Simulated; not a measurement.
# The 3-layer 1T-ZrS2 (AA) under a gate, part 2 of 4

How does the 3-layer 1T-ZrS2 (AA) take up charge from its gate?

Plane-wave DFT, PBE-D3(BJ), built-in PAW.

So far. Step 2 (Relaxing the slab): The lattice constant a goes from 3.680 to 3.639 Å.

### Step 3. Gated layer, added electrons 0, start network

The slab is cut off from its images along the normal. A charged sheet stands for each gate, the layer takes the opposite charge, and a barrier ahead of the sheet keeps electrons from leaking to it. The uncharged case sets the zero; a dense mesh is needed because few carriers fill a small part of the zone.

The cell differs from the one that the last finished run ended in (c 61.952 → 59.883 Å).

File input.yaml:

```yaml
crystal:
  lattice:
    - [3.6393126796, 0.0, 0.0]
    - [-1.8196563398, 3.1517372329, 0.0]
    - [0.0, 0.0, 59.8834701075]
  atoms:
    - { symbol: S, position: [0.6666666667, 0.3333333333, 0.3799045038] }
    - { symbol: Zr, position: [0.0, 0.0, 0.404326442] }
    - { symbol: S, position: [0.3333333333, 0.6666666667, 0.4286974359] }
    - { symbol: S, position: [0.6666666667, 0.3333333333, 0.4756411064] }
    - { symbol: Zr, position: [0.0, 0.0, 0.5] }
    - { symbol: S, position: [0.3333333333, 0.6666666667, 0.5243588936] }
    - { symbol: S, position: [0.6666666667, 0.3333333333, 0.5713025641] }
    - { symbol: Zr, position: [0.0, 0.0, 0.595673558] }
    - { symbol: S, position: [0.3333333333, 0.6666666667, 0.6200954962] }
  periodic: [true, true, false]
  symmetry: { detect: true }
kpoints:
  mp_grid: { grid: [48, 48, 1] }
  band_path:
    path: [[0, 0, 0], [0.5, 0, 0], [0.33333333, 0.33333333, 0], [0, 0, 0]]
    npoints: 16
hamiltonian:
  xc: pbe
  dispersion: d3bj
scf:
  occupations: { method: fermi_dirac, width: 0.02585 }
  convergence: { dr2_threshold: 1.0e-10 }
output:
  forces: true
  eigenvalues: true
  dos: { projected: true, e_range: [-3, 3], de: 0.01 }
  write_potential: true
  write_density: true
  volumetric_format: npy
  elf: true
external_charges:
  - { charge: 0, barrier: 10, axis: 3, height: 40.633, sigma: 0.25 }
```

Command:

```
dft run input.yaml --threads 4 --pin off --max-ram 16384MiB --backend cpu --events-out ev --progress --plain --runs-dir out
```

Numbers of over 12 decimals in the logs are rounded to 6 here.

What it wrote:

```text
[...]
Crystal: 9 atoms, lattice volume = 686.873 Å³
Basis set: ecut = 420 eV, 13245 PW (Γ), exchange–correlation on 50×50×810 points (8 copies of the dense FFT grid, shifted against one another)
Bands: 45, of which v1, the nominal top of the filled ones, is band 36 counted from 1 (35 counted from 0)
Symmetry: 6 space group operations
k-points: 217 of 2304 (time reversal used)
[...]
SCF iter   1: F=—  HF=-17980.692184 eV  |F-HF|=—  |Δ(HF+E_count)|=         —  Δρ=9.02e-4  dr2=2.92e-2  ethr=1.77e-3  ⟨swp⟩=12.9  Hψ=66281  notcnv=0  defer=23
[...]
SCF iter  13: F=-17980.693042 eV  HF=-17980.693042 eV  |F-HF|=2.02e-9  |Δ(HF+E_count)|=  4.37e-11  Δρ=5.80e-8  dr2=2.76e-11  ethr=1.00e-12  ⟨swp⟩=19.9  Hψ=90784  notcnv=0
SCF 1 converged in 13 iterations: F = -17980.693042 eV  dr2 = 2.76e-11
[...]
NSCF: frozen V_eff on 49 k-points
WARN: The output density's exchange-correlation potential varies sharply where the density is thin. Do not read a vacuum level from v_tot or v_xc, or from such a field of the output density. On a cell that repeats whose density bears no net charge and no dipole along the vacuum's axis use v_es (v_loc + v_h of the components); under efield.dipole_correction with no amplitude use v_es + v_field, which holds any externa [...]
SCF converged after 13 iterations
Free energy (F): -17980.693042 eV
[...]
Internal energy: -17980.693042 eV  (E = F + TS)
E sigma→0 (E₀):  -17980.693042 eV
Fermi energy:    -5.869964 eV
[...]
--- Forces (eV/Å), atoms and charges each counted from 1 ---
  atom   1  S      0.00000000     0.00000000    -0.00012186
  atom   2  Zr     0.00000000    -0.00000000     0.00025122
  atom   3  S      0.00000000    -0.00000000    -0.00118904
  atom   4  S      0.00000000     0.00000000     0.00109256
  atom   5  Zr     0.00000000     0.00000000     0.00000496
  atom   6  S      0.00000000    -0.00000000    -0.00110804
  atom   7  S      0.00000000     0.00000000     0.00103120
  atom   8  Zr     0.00000000     0.00000000    -0.00060011
  atom   9  S      0.00000000    -0.00000000    -0.00320501
  external charge   1     0.00000000     0.00000000     0.00384442
  max |Σ_I F_I| component, the external charges' with the atoms': 3.05e-7 eV/Å
--- Band table (eV; the first three rows and the last of 217) ---
  k-point 0: bands = [... 32 lower, -6.4195, -6.4195, -6.3653, -6.3653, -4.7405, -4.7405, -4.7140, -4.7140, ... 5 higher]
  k-point 1: bands = [... 32 lower, -6.4346, -6.4286, -6.3985, -6.3794, -4.7331, -4.7232, -4.7057, -4.6960, ... 5 higher]
  k-point 2: bands = [... 32 lower, -6.4998, -6.4777, -6.4216, -6.4198, -4.7149, -4.6852, -4.6729, -4.6694, ... 5 higher]
  k-point 216: bands = [... 32 lower, -8.1394, -8.1392, -8.0003, -7.7707, -3.9968, -3.9402, -3.9037, -3.3850, ... 5 higher]
```

It took 10 min on 4 threads of Arm Neoverse N1, shared host; peak memory 4.2 GiB; 40 min of CPU time.

The column dr2 measures how far the density is from self-consistency, as an energy; F and HF (Harris–Foulkes) agree once it is small.

This step gave:

```
gap on the k-mesh                                                                   : 0.9734 eV
gap along the path                                                                  : 0.9734 eV
smallest direct gap along the path                                                  : 1.625 eV
gap, the smaller of path and mesh                                                   : 0.9734 eV
potential beyond the upper barrier and gate, less the barrier, from the Fermi level : 5.862 eV
```

Running mean over a fixed 2.5 Å (it still follows the layers) of the planar mean; beyond a gate it holds the 10 eV model barrier. Electron's electrostatic potential energy less the Fermi level against z:

| z (Å) | electron's electrostatic potential energy less the Fermi level (eV) |
| --- | --- |
| 6 | 5.88 |
| 8 | 5.88 |
| 10 | 5.88 |
| 12 | 5.88 |
| 14 | 5.88 |
| 16 | 5.88 |
| 18 | 5.88 |
| 20 | 5.83 |
| 22 | 0.578 |
| 24 | -8.79 |
| 26 | -1.69 |
| 28 | -0.936 |
| 30 | -8.39 |
| 32 | -0.443 |
| 34 | -2.35 |
| 36 | -8.73 |
| 38 | 1.13 |
| 40 | 8.32 |
| 42 | 15.4 |
| 44 | 15.9 |
| 46 | 15.9 |
| 48 | 15.9 |
| 50 | 15.9 |
| 52 | 15.9 |
| 54 | 15.9 |

The density of states has structure finer than the step of the table below, so its rows give means over 0.1 eV, whole bins alone (the curve runs from -3 to 1.94 eV). Peaks (eV: height): -2.86: 20.5, -2.65: 16.5, -2.46: 14.8, -2.32: 12.0, -1.70: 12.9, -0.94: 8.60, 1.23: 9.56.

Density of states against energy, zero at the Fermi level of the run, which the smearing sets inside the gap; means over each step:

| energy (eV) | density of states (states/eV a cell) |
| --- | --- |
| -2.9 | 17.6 |
| -2.8 | 10.9 |
| -2.7 | 12.8 |
| -2.6 | 13.9 |
| -2.5 | 12.7 |
| -2.4 | 8.15 |
| -2.3 | 8.04 |
| -2.2 | 5.04 |
| -2.1 | 6.30 |
| -2.0 | 5.79 |
| -1.9 | 8.62 |
| -1.8 | 8.77 |
| -1.7 | 11.7 |
| -1.6 | 9.71 |
| -1.5 | 9.10 |
| -1.4 | 8.87 |
| -1.3 | 8.37 |
| -1.2 | 7.41 |
| -1.1 | 4.79 |
| -1.0 | 4.83 |
| -0.9 | 4.99 |
| -0.8 | 2.32 |
| -0.7 | 2.13 |
| -0.6 | 2.09 |
| -0.5 | 1.64 |
| -0.4 | 0 |
| -0.3 | 0 |
| -0.2 | 0 |
| -0.1 | 0 |
| 0.0 | 0 |
| 0.1 | 0 |
| 0.2 | 0 |
| 0.3 | 0 |
| 0.4 | 0 |
| 0.5 | 0.754 |
| 0.6 | 2.40 |
| 0.7 | 3.60 |
| 0.8 | 3.93 |
| 0.9 | 4.24 |
| 1.0 | 4.62 |
| 1.1 | 5.33 |
| 1.2 | 8.50 |
| 1.3 | 7.26 |
| 1.4 | 6.78 |
| 1.5 | 6.11 |
| 1.6 | 5.29 |
| 1.7 | 4.93 |
| 1.8 | 4.76 |

Projected DOS per atom over height of the atomic layer and energy from the Fermi level. Layers: S Zr S S Zr S S Zr S from below.

Ten even steps from '0' (0.00 states/eV) to '9' (2.09 states/eV), each cell a mean:
```
050050050
060060060
181181181
181181181
050050050
040040040
000000000
000000000
000000000
000000000
000000000
101202101
303202303
404303404
515616515
716515617
716616617
414414414
313424313
636636636
748747847
989878989
```
Columns: height of the atomic layer (Å) from 22.8 to 37.1 (not evenly spaced); rows upwards: energy from the Fermi level (eV) from -2.98 to 1.92.

The electronic bands at the labelled points (eV, zero at the Fermi level of the run, which the smearing sets inside the gap):

| point | band 33 | band 34 | band 35 | band 36 | band 37 | band 38 | band 39 | band 40 |
| --- | --- | --- | --- | --- | --- | --- | --- | --- |
| Γ | -0.55 | -0.55 | -0.50 | -0.50 | 1.13 | 1.13 | 1.16 | 1.16 |
| halfway | -1.31 | -1.27 | -1.04 | -0.77 | 0.91 | 0.94 | 0.97 | 2.30 |
| M | -1.62 | -1.47 | -1.36 | -1.28 | 0.48 | 0.57 | 0.62 | 2.93 |
| halfway | -2.19 | -1.94 | -1.76 | -1.58 | 1.17 | 1.28 | 1.38 | 2.82 |
| K | -2.27 | -2.27 | -2.13 | -1.90 | 1.87 | 1.93 | 1.97 | 2.48 |
| halfway | -2.06 | -1.15 | -1.07 | -1.01 | 1.46 | 1.54 | 1.61 | 1.74 |
| Γ | -0.55 | -0.55 | -0.50 | -0.50 | 1.13 | 1.13 | 1.16 | 1.16 |

ELF in the ca plane at fractional y = 0.000, with atoms of Zr within 0.2 Å of it. It is the smooth field of the valence electrons, not physical close to the nuclei.

Ten even steps from '0' (0.00) to '9' (0.79), each cell a mean:
```
00000000000000000000017958920000000002885981
00000000000000000013314899512310001321599841
00000000000000001357752233247741014775233325
00000000000000013589996212589972027998521268
00000000000000014689998423799983038999742489
00000000000000013689997323699973027999632379
00000000000000002468874211368862016887311247
00000000000000000134532576324531003542367633
00000000000000000001116989821110000111798961
00000000000000000000018826930000000002962782
```
Columns run along c (16.0 Å, from fractional 0.26 to 0.53 of the cell), rows up along a (3.6 Å). Atoms in or near the plane, at fractional coordinates: Zr at (0.40, 0.00), Zr at (0.50, 0.00).

Electrostatic potential energy in the ca plane at fractional y = 0.000, with atoms of Zr within 0.2 Å of it. With pseudopotentials it is smooth inside the atoms' cores, unlike the true potential.

Values in eV, 6 rows by 16 columns, each cell a mean:
```
  0   0   0   0   0   0  -1  -7 -49 -46  -6  -1  -1 -13 -59 -32
  0   0   0   0   0   0  -1  -5 -17 -16  -4  -1  -2  -7 -20 -11
  0   0   0   0   0   0  -2  -6  -6  -6  -6  -2  -3  -6  -6  -6
  0   0   0   0   0   0  -2  -6  -7  -7  -6  -2  -3  -6  -8  -6
  0   0   0   0   0   0  -1  -5 -27 -24  -5  -1  -2  -8 -33 -17
  0   0   0   0   0   0  -1  -8 -55 -51  -6  -1  -2 -15 -64 -37
```
Columns run along c (16.0 Å, from fractional 0.26 to 0.53 of the cell; values clipped at the 3rd and 97th percentile), rows up along a (3.6 Å). Atoms in or near the plane, at fractional coordinates: Zr at (0.40, 0.00), Zr at (0.50, 0.00).

Valence density in the ca plane at fractional y = 0.000, with atoms of Zr within 0.2 Å of it. It is the smooth field of the valence electrons, not physical close to the nuclei.

Ten steps, logarithmic in the rise over the least value, from '0' (0.0 e/Å³) to '9' (3.9 e/Å³), each cell a mean:
```
00000000000000000011247999852210001124899984
00000000000000000012336898643211011234689864
00000000000000000123444565444321112344456544
00000000000000000134444333444432123444433344
00000000000000000234554333455432223455433345
00000000000000000234554333445432123455433345
00000000000000000123444444444432123444444444
00000000000000000122345777543321112334577754
00000000000000000012247999743211001224799974
00000000000000000011248999852110001125899984
```
Columns run along c (16.0 Å, from fractional 0.26 to 0.53 of the cell), rows up along a (3.6 Å). Atoms in or near the plane, at fractional coordinates: Zr at (0.40, 0.00), Zr at (0.50, 0.00).

The gap, the smaller of path and mesh, is 0.973 eV.

### Step 4. Gated layer, added electrons 1×10¹³ per cm², start atoms

input.yaml, as its differences from that of step 3:

```diff
@@ -17,7 +17,5 @@
   symmetry: { detect: true }
+total_charge: -0.01147
 kpoints:
   mp_grid: { grid: [48, 48, 1] }
-  band_path:
-    path: [[0, 0, 0], [0.5, 0, 0], [0.33333333, 0.33333333, 0], [0, 0, 0]]
-    npoints: 16
 hamiltonian:
@@ -31,3 +29,2 @@
   eigenvalues: true
-  dos: { projected: true, e_range: [-3, 3], de: 0.01 }
   write_potential: true
@@ -35,4 +32,4 @@
   volumetric_format: npy
-  elf: true
 external_charges:
   - { charge: 0, barrier: 10, axis: 3, height: 40.633, sigma: 0.25 }
+  - { charge: 0.01147, axis: 3, height: 42.133, sigma: 0.5 }
```

What it wrote:

```text
[...]
Crystal: 9 atoms, lattice volume = 686.873 Å³
Basis set: ecut = 420 eV, 13245 PW (Γ), exchange–correlation on 50×50×810 points (8 copies of the dense FFT grid, shifted against one another)
Bands: 46, of which v1, the nominal top of the filled ones, is band 36 counted from 1 (35 counted from 0)
Symmetry: 6 space group operations
k-points: 217 of 2304 (time reversal used)
[...]
SCF iter   1: F=—  HF=-17983.135889 eV  |F-HF|=—  |Δ(HF+E_count)|=         —  Δρ=2.75e-2  dr2=8.17e0  ethr=3.10e-3  ⟨swp⟩=13.3  Hψ=71914  notcnv=0  defer=2
[...]
SCF iter  16: F=-17980.751093 eV  HF=-17980.751093 eV  |F-HF|=1.39e-9  |Δ(HF+E_count)|=   3.71e-9  Δρ=5.88e-8  dr2=3.43e-11  ethr=1.00e-12  ⟨swp⟩=26.7  Hψ=89684  notcnv=0
SCF 1 converged in 16 iterations: F = -17980.751093 eV  dr2 = 3.43e-11
[...]
SCF converged after 16 iterations
Free energy (F): -17980.751093 eV
[...]
Internal energy: -17980.750183 eV  (E = F + TS)
E sigma→0 (E₀):  -17980.750638 eV
Entropy (-TS):   -0.000910 eV (-0.101 meV/atom)
Fermi energy:    -5.043547 eV
[...]
--- Forces (eV/Å), atoms and charges each counted from 1 ---
  atom   1  S      0.00000000     0.00000000     0.00000553
  atom   2  Zr     0.00000000    -0.00000000    -0.00221058
  atom   3  S      0.00000000    -0.00000000     0.00121424
  atom   4  S      0.00000000     0.00000000     0.00426692
  atom   5  Zr     0.00000000     0.00000000    -0.01387564
  atom   6  S      0.00000000    -0.00000000     0.00976418
  atom   7  S      0.00000000     0.00000000     0.01473812
  atom   8  Zr     0.00000000     0.00000000    -0.04893347
  atom   9  S      0.00000000    -0.00000000     0.03176310
  external charge   1     0.00000000     0.00000000     0.00430727
  external charge   2     0.00000000     0.00000000    -0.00103755
  max |Σ_I F_I| component, the external charges' with the atoms': 2.12e-6 eV/Å
--- Band table (eV; the first three rows and the last of 217) ---
  k-point 0: bands = [... 32 lower, -6.0561, -6.0561, -5.9743, -5.9743, -4.3879, -4.3879, -4.3355, -4.3355, ... 6 higher]
  k-point 1: bands = [... 32 lower, -6.0711, -6.0599, -6.0063, -5.9885, -4.3799, -4.3701, -4.3274, -4.3178, ... 6 higher]
  k-point 2: bands = [... 32 lower, -6.1139, -6.1135, -6.0424, -6.0293, -4.3603, -4.3188, -4.3074, -4.2683, ... 6 higher]
  k-point 216: bands = [... 32 lower, -7.7582, -7.7487, -7.6338, -7.3874, -3.6307, -3.5680, -3.5085, -3.0143, ... 6 higher]
```

Elapsed: 11 min, on 4 threads; peak memory 4.3 GiB.

Numbers from this step:

```
energy at zero smearing                                                             : -17980.7506 eV
potential beyond the upper barrier and gate, less the barrier, from the Fermi level : 4.626 eV
```

Against the uncharged case this takes +1.24 V.

### Step 5. Gated layer, added electrons 3×10¹³ per cm², start atoms

input.yaml, as its differences from that of step 4:

```diff
@@ -17,3 +17,3 @@
   symmetry: { detect: true }
-total_charge: -0.01147
+total_charge: -0.03441
 kpoints:
@@ -34,2 +34,2 @@
   - { charge: 0, barrier: 10, axis: 3, height: 40.633, sigma: 0.25 }
-  - { charge: 0.01147, axis: 3, height: 42.133, sigma: 0.5 }
+  - { charge: 0.03441, axis: 3, height: 42.133, sigma: 0.5 }
```

What it wrote:

```text
[...]
Crystal: 9 atoms, lattice volume = 686.873 Å³
Basis set: ecut = 420 eV, 13245 PW (Γ), exchange–correlation on 50×50×810 points (8 copies of the dense FFT grid, shifted against one another)
Bands: 46, of which v1, the nominal top of the filled ones, is band 36 counted from 1 (35 counted from 0)
Symmetry: 6 space group operations
k-points: 217 of 2304 (time reversal used)
[...]
--- Band table (eV; the first three rows and the last of 217) ---
  k-point 0: bands = [... 32 lower, -5.3188, -5.3188, -5.2202, -5.2202, -3.6739, -3.6739, -3.5827, -3.5827, ... 6 higher]
  k-point 1: bands = [... 32 lower, -5.3339, -5.3244, -5.2522, -5.2345, -3.6659, -3.6561, -3.5747, -3.5650, ... 6 higher]
  k-point 2: bands = [... 32 lower, -5.3768, -5.3642, -5.3011, -5.2754, -3.6463, -3.6048, -3.5550, -3.5139, ... 6 higher]
  k-point 216: bands = [... 32 lower, -7.0104, -6.9965, -6.9043, -6.6407, -2.9111, -2.8199, -2.7527, -2.2863, ... 6 higher]
[key lines of the parts left out:]
SCF converged after 17 iterations
Free energy (F): -17980.842046 eV
Fermi energy:    -4.286413 eV
```

Wall time 11 min (4 threads); peak memory 4.3 GiB.

Against the uncharged case this takes +2.75 V.

### Step 6. Gated layer, added electrons 6×10¹³ per cm², start atoms

input.yaml, as its differences from that of step 5:

```diff
@@ -17,3 +17,3 @@
   symmetry: { detect: true }
-total_charge: -0.03441
+total_charge: -0.068821
 kpoints:
@@ -34,2 +34,2 @@
   - { charge: 0, barrier: 10, axis: 3, height: 40.633, sigma: 0.25 }
-  - { charge: 0.03441, axis: 3, height: 42.133, sigma: 0.5 }
+  - { charge: 0.068821, axis: 3, height: 42.133, sigma: 0.5 }
```

What it wrote:

```text
[...]
Crystal: 9 atoms, lattice volume = 686.873 Å³
Basis set: ecut = 420 eV, 13245 PW (Γ), exchange–correlation on 50×50×810 points (8 copies of the dense FFT grid, shifted against one another)
Bands: 46, of which v1, the nominal top of the filled ones, is band 36 counted from 1 (35 counted from 0)
Symmetry: 6 space group operations
k-points: 217 of 2304 (time reversal used)
[...]
--- Band table (eV; the first three rows and the last of 217) ---
  k-point 0: bands = [... 32 lower, -4.2219, -4.2219, -4.1156, -4.1156, -2.5974, -2.5974, -2.4783, -2.4783, ... 6 higher]
  k-point 1: bands = [... 32 lower, -4.2371, -4.2337, -4.1478, -4.1299, -2.5895, -2.5797, -2.4703, -2.4606, ... 6 higher]
  k-point 2: bands = [... 32 lower, -4.2803, -4.2645, -4.2074, -4.1710, -2.5705, -2.5287, -2.4508, -2.4096, ... 6 higher]
  k-point 216: bands = [... 32 lower, -5.9091, -5.8927, -5.8200, -5.5409, -1.8333, -1.7171, -1.6472, -1.2064, ... 6 higher]
[key lines of the parts left out:]
SCF converged after 16 iterations
Free energy (F): -17980.918795 eV
Fermi energy:    -3.181364 eV
```

The job ended after 11 min (4 threads; peak memory 4.3 GiB; 42 min of CPU time).

Against the uncharged case this takes +4.96 V.

[end of part 2 of 4]

[Logs are printed without paths, hosts, clocks, repeated set-up lines and the standing remarks that a program may print on its own settings, such as how far it seeks lower states.]

[Hosts, paths, dates, database ids (printed as entryN), source tags and the programs' standing remarks are cut or masked in the printed files.]

[Maps of the electrostatic potential energy from the program leave out the sawtooth potential of an applied field or a dipole correction, so their vacuum need not be flat; planar profiles and work functions include it.]
